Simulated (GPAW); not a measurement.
Records of electronic-structure calculations.

### Work function of Cl-SiC-Cl chair monolayer at several levels

The cell holds 4 atoms: 2 Cl, 1 C and 1 Si. Its edges and angles: a = 3.279 Å, b = 3.279 Å, c = 18.438 Å, α = 90.0°, β = 90.0°, γ = 120.0°. Vacuum lies along c.

```xyz
4
Lattice="3.2791 0.0000 0.0000 -1.6396 2.8398 0.0000 0.0000 0.0000 18.4378" Properties=species:S:1:pos:R:3
Cl    1.6396    0.9466    7.0000
C     1.6396    0.9466    8.8365
Si    0.0000    1.8932    9.3865
Cl    0.0000    1.8932   11.4378
```

```yaml
method: GPAW, PAW setups; slab in vacuum (and 2 further levels or steps)
program: GPAW 26.7.0
settings_of_one_run: mode pw, cutoff 500 eV, PBE, k mesh (12, 12), fermi-dirac smearing, smearing width 0.05 eV, nbands 200, dipole on, probe 4.8 Å, vac 7 Å
cost: 10 runs, 8.3 min in all on 1 thread of Intel Xeon 6975P-C (Granite Rapids), shared host (the runs of this entry)
notes: The levels nearest the Fermi level on the mesh lie 2.23 eV apart, so the slab is gapped there: the smearing puts the Fermi level inside the gap, and from either face the ionisation energy is the work function plus 1.1 eV. Both are Kohn-Sham levels on the mesh, and semilocal gaps are too small, so the affinity tends to come out too large and the ionisation energy too small. Work functions of a gapped slab move with the place of the Fermi level in the gap; over the runs without a planted fault the highest filled level on the mesh lies 5.25 (lcao) to 6.13 eV (vdW-DF2) under the upper vacuum level. The relaxation of atoms and cell ran in a fully periodic cell without the dipole layer, so the atoms of this polar layer felt a small spurious field. The layer’s cell and atoms come from the relaxation; spin-orbit coupling and temperature are left out.
work_function_upper_and_lower_face_fermi_level_placed_in_the_gap_by_the_smearing: 4.636 and 4.457 eV
ionisation_energy_from_the_upper_face_highest_filled_level_on_the_mesh: 5.69 eV
electron_affinity_from_the_upper_face_lowest_empty_kohn_sham_level_on_the_mesh: 3.46 eV
dipole_along_the_normal: -0.00920 e Å
```

With plane waves and PBE the ionisation energy from the upper face is 5.69 eV and the Kohn-Sham electron affinity 3.46 eV. The two faces differ by 0.18 eV, the step that the slab's dipole makes (e p/(ε0 A) gives 0.18 eV), so the dipole layer is needed.

[Logs are printed without paths, hosts, clocks, repeated set-up lines and the standing remarks that a program may print on its own settings, such as how far it seeks lower states.]

[Hosts, paths, dates, database ids (printed as entryN), source tags and the programs' standing remarks are cut or masked in the printed files.]
